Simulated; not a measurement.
Computed results, one entry a study.

## How much does O in Al(111), 2x2 scatter?

The cell holds 45 atoms: 44 Al and 1 O. Cell: a = 5.725 Å, b = 5.725 Å, c = 25.761 Å, α = 86.8°, β = 93.2°, γ = 120.0°. It derives from Al. Regions: lead, 24 atoms (24 Al); scattering region, 21 atoms (20 Al and 1 O). The structure is stacked along c, and the current runs across the ab planes.

```yaml
method: plane-wave DFT, PBE, PAW files; relaxation with the lead's layers held; PAW set soft_1 (and 3 further levels or steps)
program: unnamed code
settings_of_one_run: cutoff 420 eV, 5×5×1 k-mesh, Fermi-Dirac occupations, smearing width 0.1 eV, face Al(111), defect O, site octahedral interstitial, lateral cell 2x2, PAW set soft 1
cost: 4 runs, 23 min in all on 4 threads of Arm Neoverse V1, shared host (the runs of this entry)
notes: The program’s warnings: symmetry narrowed by constraints.
share_of_channels_that_pass_rigid: 0.727
area_resistance_rigid: 0.248 fΩ m²
resistivity_per_at_from_the_area_resistance_times_3_over_4_rigid: 3.18 µΩ cm
share_of_channels_that_pass_relaxed: 0.714
area_resistance_relaxed: 0.267 fΩ m²
resistivity_per_at_from_the_area_resistance_times_3_over_4_relaxed: 3.43 µΩ cm
```

The plane of defects adds 0.27 fΩ m². Scaled to one atomic per cent that is 4.6 µΩ cm as it stands and 3.4 with the factor 3/4 for isotropic scattering on a spherical Fermi surface; with the reflection in place of the resistance taken as linear in the density it would be 2.4. These are rough estimates of the dilute value, not bounds. One O in each 2x2 cell reflects 29 % of the lead's channels.

[Logs are printed without paths, hosts, clocks, repeated set-up lines and the standing remarks that a program may print on its own settings, such as how far it seeks lower states.]

[Hosts, paths, dates, database ids (printed as entryN), source tags and the programs' standing remarks are cut or masked in the printed files.]
